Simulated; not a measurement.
Computed results, one entry a study.

```
A hypothetical structure for Cr2Cu
1.0
     2.49046    0.00000    0.00000
    -1.24523    2.15680    0.00000
     0.00000    0.00000    6.62611
Cu Cr
1 2
Direct
  0.00000 0.00000 0.00000
  0.66667 0.33333 0.33355
  0.33333 0.66667 0.66645
# method: DFT, PBE, plane-wave PAW, files of the set soft_1, scalar-relativistic, ferromagnetic start, cell and ions relaxed at zero pressure; PAW set soft_1
# program: unnamed code
# settings: cutoff 420 eV, 12×12×5 k-mesh, Fermi-Dirac occupations, smearing width 0.05 eV, collinear spin, PAW set soft 1, starting moments 0.6 3 3 μB
# cost: 1 run, 21 s in all on 4 threads of Intel Xeon Platinum 8375C at 2.90GHz (Ice Lake), shared host (the runs of this entry)
# notes: The program’s warnings: seeded moment not kept.
# space group, relaxed: P-3m1
# conventional cell: a = 2.490, b = 2.490, c = 6.626 Å; α = 90.0°, β = 90.0°, γ = 120.0°
# volume per atom: 11.86 Å³ (guess 11.30)
# total moment: 0.00 μB in the cell of 3 atoms
```

[Logs are printed without paths, hosts, clocks, repeated set-up lines and the standing remarks that a program may print on its own settings, such as how far it seeks lower states.]

[Hosts, paths, dates, database ids (printed as entryN), source tags and the programs' standing remarks are cut or masked in the printed files.]
